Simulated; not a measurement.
**Simulated STM of 1T-NbTe2, 2 layers, AB**

What would an STM show on 1T-NbTe2, 2 layers, AB at several biases?

Method: plane-wave DFT, PBE-D3(BJ), built-in PAW, in the first sound run; inputs show where later runs differ.

This is a report of a sequence of runs, with most program output left out.

## 1. The starting structure

The cell holds 6 atoms: 4 Te and 2 Nb. Cell: a = 4.108 Å, b = 4.108 Å, c = 50.608 Å, α = 90.0°, β = 90.0°, γ = 120.0°. Vacuum lies along c.

## 2. Relaxation

The starting cell is a guess, so the in-plane lattice and the atoms are relaxed first, with the slab cut off from its images along the normal.

The input, input.yaml:

```yaml
crystal:
  lattice:
    - [4.107728, 0.0, 0.0]
    - [-2.053864, 3.5573967998, 0.0]
    - [0.0, 0.0, 50.6077179528]
  atoms:
    - { symbol: Te, position: [0.6666666667, 0.3333333333, 0.4031005709] }
    - { symbol: Nb, position: [0.0, 0.0, 0.4352484242], spin: 1.0 }
    - { symbol: Te, position: [0.3333333333, 0.6666666667, 0.4673962773] }
    - { symbol: Te, position: [0.0, 0.0, 0.5326037227] }
    - { symbol: Nb, position: [0.3333333333, 0.6666666667, 0.5647515758], spin: -1.0 }
    - { symbol: Te, position: [0.6666666667, 0.3333333333, 0.5968994291] }
  periodic: [true, true, false]
magnetization:
  spin_polarized: true
kpoints:
  mp_grid: { grid: [8, 8, 1] }
hamiltonian:
  xc: pbe
  dispersion: d3bj
scf:
  occupations: { method: fermi_dirac, width: 0.05 }
  convergence: { dr2_threshold: 1.0e-09 }
relax:
  f_tol: 0.015
  max_steps: 90
  cell: {}
output:
  write_potential: true
  write_density: true
  volumetric_format: npy
```

Command:

```
> dft run input.yaml --threads 4 --pin off --max-ram 6144MiB --backend cpu --events-out ev --progress --plain --runs-dir out
```

It took 3 min on 4 threads of Arm Neoverse V2, shared host; peak memory 1.7 GiB.

Relaxation path:

| step | energy less that of the first step (eV) | largest force component (eV/Å) | volume (Å³) |
| --- | --- | --- | --- |
| 1 | 0.0000 | 0.1075 | 739.52 |
| 2 | -0.9186 | 0.1405 | 669.19 |
| 3 | -1.0371 | 1.7352 | 601.59 |
| 4 | -1.5803 | 0.1112 | 582.16 |
| 5 | -1.6064 | 0.0909 | 556.23 |
| 6 | -1.6188 | 0.0239 | 566.21 |
| 7 | -1.6192 | 0.0051 | 566.30 |
| 8* | -1.6151 | 0.0051 | 566.30 |

Relaxation steps marked * repeat the geometry before them on a plane-wave basis chosen anew for their cell, so energy and pressure can jump there.

The run keeps the 6 symmetry operations that it works with, so distortions that break them were not tested.

| cell as run | before | after | change |
| --- | --- | --- | --- |
| a (Å) | 4.108 | 3.595 | -12.5 % |
| b (Å) | 4.108 | 3.595 | -12.5 % |

The atoms that moved most (Å, along periodic axes as changes of fractional coordinates times the final cell, across vacuum about the mean position):

| atom | dx | dy | dz | length |
| --- | --- | --- | --- | --- |
| Te1 | 0.000 | 0.000 | -0.396 | 0.396 |
| Te6 | 0.000 | 0.000 | 0.396 | 0.396 |
| Nb5 | 0.000 | 0.000 | 0.141 | 0.141 |
| Nb2 | 0.000 | 0.000 | -0.141 | 0.141 |
| Te3 | 0.000 | 0.000 | 0.094 | 0.094 |
| Te4 | 0.000 | 0.000 | -0.094 | 0.094 |

Final coordinates:

```xyz
6
Lattice="3.5946 0.0000 0.0000 -1.7973 3.1130 0.0000 0.0000 0.0000 50.6077" Properties=species:S:1:pos:R:3
Te    1.7973    1.0377   20.0043
Nb    0.0000    0.0000   21.8863
Te    0.0000    2.0753   23.7477
Te    0.0000    0.0000   26.8600
Nb    0.0000    2.0753   28.7215
Te    1.7973    1.0377   30.6034
```

This step gave:

- energy at zero smearing: -37029.6559 eV

The lattice constant a goes from 4.108 to 3.595 Å.

## 3. Band densities for the images

This step: plane-wave DFT, PBE-D3(BJ), built-in PAW; Tersoff-Hamann images.

In the Tersoff-Hamann model the current follows the density of the states between the Fermi level and the bias, at the tip's place. That density is a faint tail, so the mesh is dense, empty bands are added and converged tightly, and narrow windows give the spectrum.

The cell differs from the one that the last finished run ended in (c 50.608 → 27.599 Å).

The input, input.yaml:

```yaml
crystal:
  lattice:
    - [3.5945943202, 0.0, 0.0]
    - [-1.7972971601, 3.1130099976, 0.0]
    - [0.0, 0.0, 27.599126455]
  atoms:
    - { symbol: Te, position: [0.6666666667, 0.3333333333, 0.3079807621] }
    - { symbol: Nb, position: [0.0, 0.0, 0.3761700028] }
    - { symbol: Te, position: [0.3333333333, 0.6666666667, 0.4436156695] }
    - { symbol: Te, position: [0.0, 0.0, 0.5563843447] }
    - { symbol: Nb, position: [0.3333333333, 0.6666666667, 0.6238300046] }
    - { symbol: Te, position: [0.6666666667, 0.3333333333, 0.6920192379] }
kpoints:
  mp_grid: { grid: [18, 18, 1] }
hamiltonian:
  xc: pbe
  dispersion: d3bj
scf:
  occupations: { method: fermi_dirac, width: 0.05 }
  convergence: { dr2_threshold: 1.0e-09 }
  n_extra_bands: 13
efield:
  axis: 3
  dipole_correction: true
  ramp_position: 0.97
  ramp_width: 0.06
output:
  band_densities:
    - { e_range: [-0.8, 0] }
    - { e_range: [-2.0, 0] }
    - { e_range: [-3.0, 0] }
    - { e_range: [0, 0.8] }
    - { e_range: [0, 2.0] }
    - { e_range: [0, 3.0] }
    - { e_range: [-3.0, -2.8] }
    - { e_range: [-2.8, -2.6] }
    - { e_range: [-2.6, -2.4] }
    - { e_range: [-2.4, -2.2] }
    - { e_range: [-2.2, -2.0] }
    - { e_range: [-2.0, -1.8] }
    - { e_range: [-1.8, -1.6] }
    - { e_range: [-1.6, -1.4] }
    - { e_range: [-1.4, -1.2] }
    - { e_range: [-1.2, -1.0] }
    - { e_range: [-1.0, -0.8] }
    - { e_range: [-0.8, -0.6] }
    - { e_range: [-0.6, -0.4] }
    - { e_range: [-0.4, -0.2] }
    - { e_range: [-0.2, 0.0] }
    - { e_range: [0.0, 0.2] }
    - { e_range: [0.2, 0.4] }
    - { e_range: [0.4, 0.6] }
    - { e_range: [0.6, 0.8] }
    - { e_range: [0.8, 1.0] }
    - { e_range: [1.0, 1.2] }
    - { e_range: [1.2, 1.4] }
    - { e_range: [1.4, 1.6] }
    - { e_range: [1.6, 1.8] }
    - { e_range: [1.8, 2.0] }
    - { e_range: [2.0, 2.2] }
    - { e_range: [2.2, 2.4] }
    - { e_range: [2.4, 2.6] }
    - { e_range: [2.6, 2.8] }
    - { e_range: [2.8, 3.0] }
  band_residual_tolerance: 0.0001
  dos: { projected: true, e_range: [-5, 4] }
  write_potential: true
  write_density: true
  volumetric_format: npy
```

Wall time 27 s (4 threads); peak memory 1.1 GiB; 1.7 min of CPU time.

Numbers from this step:

```
energy at zero smearing   : -37029.6641 eV
work function, upper face : 4.576 eV
dipole along the normal   : -4.05e-7 e·Å
decay constant at -0.8 V  : 1.149 Å⁻¹
decay constant at -2 V    : 1.225 Å⁻¹
decay constant at -3 V    : 1.282 Å⁻¹
decay constant at +0.8 V  : 1.208 Å⁻¹
decay constant at +2 V    : 1.025 Å⁻¹
decay constant at +3 V    : 0.8890 Å⁻¹
```

Tip height over the top atom over a1 and a2. Constant current at the density 2.150e-06 e/Å^3, sample bias +0.8 V.

Values in Å, 12 rows by 16 columns, each cell a mean:
```
4.50 4.50 4.50 4.49 4.48 4.48 4.47 4.47 4.47 4.47 4.48 4.49 4.49 4.50 4.50 4.50
4.50 4.49 4.48 4.47 4.45 4.44 4.43 4.43 4.44 4.45 4.46 4.48 4.49 4.50 4.51 4.51
4.50 4.48 4.46 4.44 4.42 4.41 4.40 4.41 4.42 4.44 4.46 4.48 4.50 4.51 4.51 4.51
4.50 4.47 4.45 4.42 4.40 4.39 4.39 4.41 4.43 4.46 4.48 4.50 4.52 4.52 4.52 4.51
4.49 4.47 4.44 4.41 4.40 4.40 4.41 4.43 4.46 4.49 4.51 4.53 4.54 4.54 4.53 4.52
4.49 4.47 4.44 4.42 4.41 4.42 4.44 4.47 4.49 4.52 4.54 4.55 4.56 4.55 4.54 4.52
4.49 4.47 4.45 4.44 4.44 4.46 4.48 4.50 4.53 4.55 4.56 4.57 4.57 4.56 4.54 4.52
4.49 4.48 4.47 4.46 4.47 4.49 4.51 4.53 4.55 4.57 4.57 4.58 4.57 4.56 4.54 4.52
4.50 4.49 4.48 4.49 4.50 4.51 4.53 4.55 4.56 4.57 4.57 4.57 4.56 4.55 4.53 4.52
4.50 4.50 4.50 4.50 4.51 4.53 4.54 4.55 4.56 4.56 4.56 4.56 4.55 4.54 4.52 4.51
4.50 4.50 4.51 4.51 4.52 4.52 4.53 4.54 4.54 4.54 4.54 4.53 4.53 4.52 4.51 4.51
4.50 4.50 4.50 4.51 4.51 4.51 4.51 4.51 4.51 4.51 4.51 4.51 4.51 4.51 4.51 4.50
```
Columns: a1 from 0 to 0.96; rows upwards: a2 from 0 to 0.96.

Tip height over the top atom over a1 and a2. Constant current at the density 2.453e-05 e/Å^3, sample bias +2 V.

Ten even steps from '0' (4.492 Å) to '9' (4.507 Å):
```
9998776644433344466778999
9987766443322334466778999
9877664432222234466778999
8776644322112234466778999
7766442211111224466778888
7664422100001224466777777
6644321000001234466777777
6443210000001234466677766
5432210000012234566666666
4432110000112344556666655
4322110001122344556666554
4322211112223444555555544
4332222222334444455554444
4433322333444444444444444
4444444444444444444444444
5444444445555444444444555
6666666666555544444455556
6666666666665544444556666
7777777766665544445566667
7777777776665544455666777
8888887776665444456667778
9999987776655444556677789
9999987766554444556677899
9999987766544444566778999
9999877665444444566778999
```
Columns: a1 from 0 to 0.96; rows upwards: a2 from 0 to 0.96.

Tip height over the top atom over a1 and a2. Constant current at the density 7.331e-05 e/Å^3, sample bias +3 V.

Ten even steps from '0' (4.482 Å) to '9' (4.520 Å):
```
9998876544333334456788999
9988766543333334566788999
9887765543333345567788999
8877655433333345567788888
7766554333333345566778888
6665544333333445566677777
6555433333333345556666666
5444333333333344455555555
4433333333333334444444444
3333333333333333333333333
3333333333333333222222223
2333333333333222222122222
2333334333332221111111122
3334444443332211100011122
3445555544332110000001123
4455555544322110000011223
5566666554322100000012234
6667766654322100000122345
6777776654321100001123456
7888877654322110112234567
8888887654322111122345678
9999887654322111223456788
9999887654322222234567889
9999887654332223345678899
9999876654332233456678999
```
Columns: a1 from 0 to 0.96; rows upwards: a2 from 0 to 0.96.

Tip height over the top atom over a1 and a2. Constant current at the density 4.528e-04 e/Å^3, sample bias -3 V.

Ten even steps from '_' (2.67 Å) to '@' (3.23 Å):
```
::::::::----====++++++++++++++++++====----::::::::
::::::::------====================------::::::::::
::::::----------------------------------::::::::::
----------::::::::::::::::::::::::----------------
==------::::::::..........::::::::------==========
====----::::......____......::::----======++++++==
++====--::::..__________..::::--====++++++++++++++
++++==--::....________....::--==++++**************
**++==--::..__________..::--==++******########****
**++==--::..________..::--==++****##############**
**++==--::....__....::--==++**####%%%%%%%%%%%%####
**++==--::........::--==++**####%%%%%%@@%%%%%%####
**++==--::::..::::--==++**##%%%%%%@@@@@@@@%%%%%%##
**++==--::::::::--==++**##%%%%@@@@@@@@@@@@@@%%%%##
**++==--::::::--==++**####%%@@@@@@@@@@@@@@@@%%####
**++==--::::--==++****##%%%%@@@@@@@@@@@@@@%%%%##**
++==----------==++**##%%%%@@@@@@@@@@@@@@@@%%%%##**
++==--------==++****##%%%%@@@@@@@@@@@@@@%%%%##****
==----------==++**####%%@@@@@@@@@@@@@@@@%%####**++
==--::::--====++**####%%%%@@@@@@@@@@%%%%####**++==
--::::::--==++++**####%%%%%%@@@@%%%%%%####**++++==
::::::::--==++++**####%%%%%%%%%%%%%%####**++++==--
::::::::--==++++****######%%%%######****++++==--::
::::::::--====++******##########******++====--::::
::::::::--====++++****************++++====--::::::
```
Columns: a1 from 0 to 0.96; rows upwards: a2 from 0 to 0.96.

Density over a1 and a2. Constant height 4.5 Å over the top atom, sample bias -3 V.

Values in units of 1e-5 e/Å³, 12 rows by 16 columns, each cell a mean:
```
0.9 0.9 0.9 0.9 0.9 0.9 0.9 0.9 0.9 0.9 0.9 0.9 0.9 0.9 0.9 0.9
0.9 0.9 0.9 0.9 0.9 0.9 0.9 0.9 0.9 0.9 0.9 0.9 0.9 0.9 0.9 0.9
0.9 0.9 0.9 0.8 0.8 0.8 0.8 0.8 0.8 0.8 0.9 0.9 0.9 0.9 0.9 0.9
0.9 0.9 0.9 0.8 0.8 0.8 0.8 0.8 0.8 0.9 0.9 1.0 1.0 1.0 1.0 1.0
1.0 0.9 0.9 0.8 0.8 0.8 0.8 0.9 0.9 1.0 1.0 1.0 1.1 1.1 1.0 1.0
1.0 0.9 0.9 0.8 0.8 0.8 0.9 0.9 1.0 1.0 1.1 1.1 1.1 1.1 1.1 1.0
1.0 0.9 0.9 0.8 0.8 0.9 0.9 1.0 1.1 1.1 1.2 1.2 1.2 1.2 1.1 1.0
0.9 0.9 0.9 0.9 0.9 0.9 1.0 1.1 1.1 1.2 1.2 1.2 1.2 1.1 1.1 1.0
0.9 0.9 0.9 0.9 0.9 1.0 1.0 1.1 1.2 1.2 1.2 1.2 1.2 1.1 1.0 1.0
0.9 0.9 0.9 0.9 0.9 1.0 1.1 1.1 1.1 1.2 1.2 1.1 1.1 1.0 1.0 0.9
0.9 0.9 0.9 0.9 1.0 1.0 1.0 1.1 1.1 1.1 1.1 1.1 1.0 1.0 0.9 0.9
0.9 0.9 0.9 0.9 0.9 1.0 1.0 1.0 1.0 1.0 1.0 1.0 0.9 0.9 0.9 0.9
```
Columns: a1 from 0 to 0.96; rows upwards: a2 from 0 to 0.96.

The local density of states 4 A over the top atom by energy, zero at the Fermi level; values in e/(Å³ eV):

| energy (eV) | mean over the cell | over Te (atom 6) | over Nb (atom 5) |
| --- | --- | --- | --- |
| -2.90 | 9.4e-6 | 1.6e-5 | 6.8e-6 |
| -2.70 | 4.2e-6 | 8.8e-6 | 2.2e-6 |
| -2.50 | 4.0e-6 | 8.8e-6 | 1.7e-6 |
| -2.30 | 5.5e-6 | 1.1e-5 | 2.7e-6 |
| -2.10 | 7.1e-6 | 1.3e-5 | 3.7e-6 |
| -1.90 | 9.1e-6 | 1.8e-5 | 3.7e-6 |
| -1.70 | 1.2e-5 | 1.9e-5 | 9.0e-6 |
| -1.50 | 7.5e-6 | 1.1e-5 | 5.3e-6 |
| -1.30 | 2.5e-5 | 3.2e-5 | 2.1e-5 |
| -1.10 | 1.7e-5 | 2.2e-5 | 1.4e-5 |
| -0.90 | 5.9e-6 | 7.9e-6 | 4.4e-6 |
| -0.70 | 7.2e-6 | 9.1e-6 | 5.9e-6 |
| -0.50 | 1.8e-5 | 2.1e-5 | 1.6e-5 |
| -0.30 | 2.5e-5 | 2.9e-5 | 2.1e-5 |
| -0.10 | 1.4e-5 | 1.8e-5 | 1.2e-5 |
| 0.10 | 1.4e-5 | 1.7e-5 | 1.1e-5 |
| 0.30 | 1.1e-5 | 1.5e-5 | 7.3e-6 |
| 0.50 | 4.1e-6 | 6.1e-6 | 1.7e-6 |
| 0.70 | 6.8e-6 | 7.9e-6 | 5.7e-6 |
| 0.90 | 1.7e-5 | 1.8e-5 | 1.4e-5 |
| 1.10 | 7.3e-5 | 7.1e-5 | 7.0e-5 |
| 1.30 | 8.2e-5 | 8.2e-5 | 8.0e-5 |
| 1.50 | 4.1e-5 | 4.1e-5 | 4.1e-5 |
| 1.70 | 4.5e-5 | 4.5e-5 | 4.7e-5 |
| 1.90 | 5.1e-5 | 4.4e-5 | 5.5e-5 |
| 2.10 | 4.0e-5 | 2.6e-5 | 4.7e-5 |
| 2.30 | 9.0e-6 | 8.8e-6 | 4.0e-6 |
| 2.50 | 5.5e-5 | 4.9e-5 | 4.7e-5 |
| 2.70 | 1.8e-4 | 1.7e-4 | 1.7e-4 |
| 2.90 | 2.6e-4 | 2.6e-4 | 2.6e-4 |

States from -0.8 to 0 eV. The planar mean of the window's density by height over the top atom:

| height over the top atom (Å) | planar mean of the window's density (e/Å³) |
| --- | --- |
| 1.50 | 0.00303 |
| 1.75 | 0.00181 |
| 2.00 | 0.00107 |
| 2.25 | 6.2e-4 |
| 2.50 | 3.6e-4 |
| 2.75 | 2.1e-4 |
| 3.00 | 1.2e-4 |
| 3.25 | 7.0e-5 |
| 3.50 | 4.0e-5 |
| 3.75 | 2.3e-5 |
| 4.00 | 1.3e-5 |
| 4.25 | 7.2e-6 |
| 4.50 | 4.0e-6 |
| 4.75 | 2.2e-6 |
| 5.00 | 1.2e-6 |
| 5.25 | 6.9e-7 |
| 5.50 | 3.8e-7 |
| 5.75 | 2.1e-7 |
| 6.00 | 1.2e-7 |
| 6.25 | 6.5e-8 |
| 6.50 | 3.6e-8 |
| 6.75 | 2.0e-8 |

Projected DOS per atom over height of the atomic layer and energy from the Fermi level. Layers: Te Nb Te Te Nb Te from below.

Ten even steps from '0' (0.15 states/eV) to '9' (2.38 states/eV), each cell a mean:
```
141141
241142
131131
030030
080080
191191
261162
030030
010010
051150
141141
010010
121121
222222
565565
455554
332233
332233
323323
211112
424424
113311
```
Columns: height of the atomic layer (Å) from 8.5 to 19.1 (not evenly spaced); rows upwards: energy from the Fermi level (eV) from -4.97 to 3.92.

Band density in the ca plane at fractional y = 0.000, with atoms of Nb and Te within 0.2 Å of it.

Ten steps, logarithmic in the rise over the least value, from '0' (0.00 Å⁻³) to '9' (0.15 Å⁻³), each cell a mean:
```
00000000000000000123578999986532123555544334
00000000000000011234567899876543223456666545
00000000000000123455666677666654433345666566
00000000000000123456665555556665433334455677
00000000000000123566665555556665433223455677
00000000000000123456665666656665433345556667
00000000000000112345666788766554333456666556
00000000000000011124568999986532223455555444
00000000000000000013579999997531123454543323
```
Columns run along c (16.0 Å, from fractional 0.05 to 0.63 of the cell), rows up along a (3.6 Å). Atoms in or near the plane, at fractional coordinates: Nb at (0.38, 0.00), Te at (0.56, 0.00).

Band density in the ca plane at fractional y = 0.000, with atoms of Nb and Te within 0.2 Å of it.

Ten steps, logarithmic in the rise over the least value, from '0' (0.00 Å⁻³) to '9' (0.30 Å⁻³), each cell a mean:
```
00000000000000011234678999987643235676666655
00000000000000112345677899877654334677777665
00000000000000124566777777777665433456777666
00000000000001234667776666667776543334566677
00000000000001234667776656667776543234556677
00000000000001134566776666667766543445666677
00000000000000123456677788777665434567777666
00000000000000012245678999987653234677666655
00000000000000001134679999987642135775665654
```
Columns run along c (16.0 Å, from fractional 0.05 to 0.63 of the cell), rows up along a (3.6 Å). Atoms in or near the plane, at fractional coordinates: Nb at (0.38, 0.00), Te at (0.56, 0.00).

Band density in the ca plane at fractional y = 0.000, with atoms of Nb and Te within 0.2 Å of it.

Ten steps, logarithmic in the rise over the least value, from '0' (0.00 Å⁻³) to '9' (0.43 Å⁻³), each cell a mean:
```
00000000000000012345678999987653335787666765
00000000000000123456678899887665435688777766
00000000000001134566777777777766544567777776
00000000000001235677777666677777643345666777
00000000000001235677777666677777653334566777
00000000000001235667777666677776544456677777
00000000000000123556777888877765444677777766
00000000000000112345678999987654335787667766
00000000000000011234678999987643235786666765
```
Columns run along c (16.0 Å, from fractional 0.05 to 0.63 of the cell), rows up along a (3.6 Å). Atoms in or near the plane, at fractional coordinates: Nb at (0.38, 0.00), Te at (0.56, 0.00).

By hand: a state at energy E under a flat barrier decays with κ = 0.512 √(barrier in eV) Å⁻¹. For the window at +0.8 V the mean barrier is 4.58 − (+0.40) = 4.18 eV, so κ = 1.05 Å⁻¹ for states at the zone centre; the fit gives 1.21 Å⁻¹. It is larger, as for states with momentum along the surface, which decay faster.

Over the biases and setpoints the corrugation runs from 0.015 to 0.55 Å.

## 4. The same run with other settings

A run with a changed input: it repeats the earlier run that gave the images with kpoints.mp_grid.grid from [18, 18, 1] to [4, 4, 1]; its output block differs too.

input.yaml, the sections that differ from step 3:

```yaml
kpoints:
  mp_grid: { grid: [4, 4, 1] }
output:
  band_densities: [{ e_range: [-2.0, 0] }, { e_range: [0, 2.0] }]
  write_potential: true
  write_density: true
  volumetric_format: npy
# crystal, hamiltonian, scf, efield: as in step 3
```

Wall time 2.4 s (4 threads); peak memory 0.61 GiB; 6.9 s of CPU time.

| quantity | this run | earlier run | difference |
| --- | --- | --- | --- |
| work function, upper face (eV) | 4.405 | 4.576 | -0.17 |
| decay constant at -2 V (Å⁻¹) | 1.233 | 1.225 | 0.0078 |
| corrugation at -2 V, setpoint from 3 Å (Å) | 0.4655 | 0.5082 | -0.043 |
| decay constant at +2 V (Å⁻¹) | 1.048 | 1.025 | 0.023 |
| corrugation at +2 V, setpoint from 3 Å (Å) | 0.1439 | 0.1084 | 0.035 |

What moves beyond 0.01 in its unit (for the dipole 0.5 % and 5e-5 e·Å, for corrugations under 0.1 Å a tenth of their size): work function, upper face (-0.171 eV), corrugation at -2 V, setpoint from 3 Å (-0.0428 Å), corrugation at +2 V, setpoint from 3 Å (+0.0354 Å) and decay constant at +2 V (+0.0228 Å⁻¹).

The change shows in the results, which are not taken further.

(Continued in part 2 of 2.)

[Logs are printed without paths, hosts, clocks, repeated set-up lines and the standing remarks that a program may print on its own settings, such as how far it seeks lower states.]

[Hosts, paths, dates, database ids (printed as entryN), source tags and the programs' standing remarks are cut or masked in the printed files.]
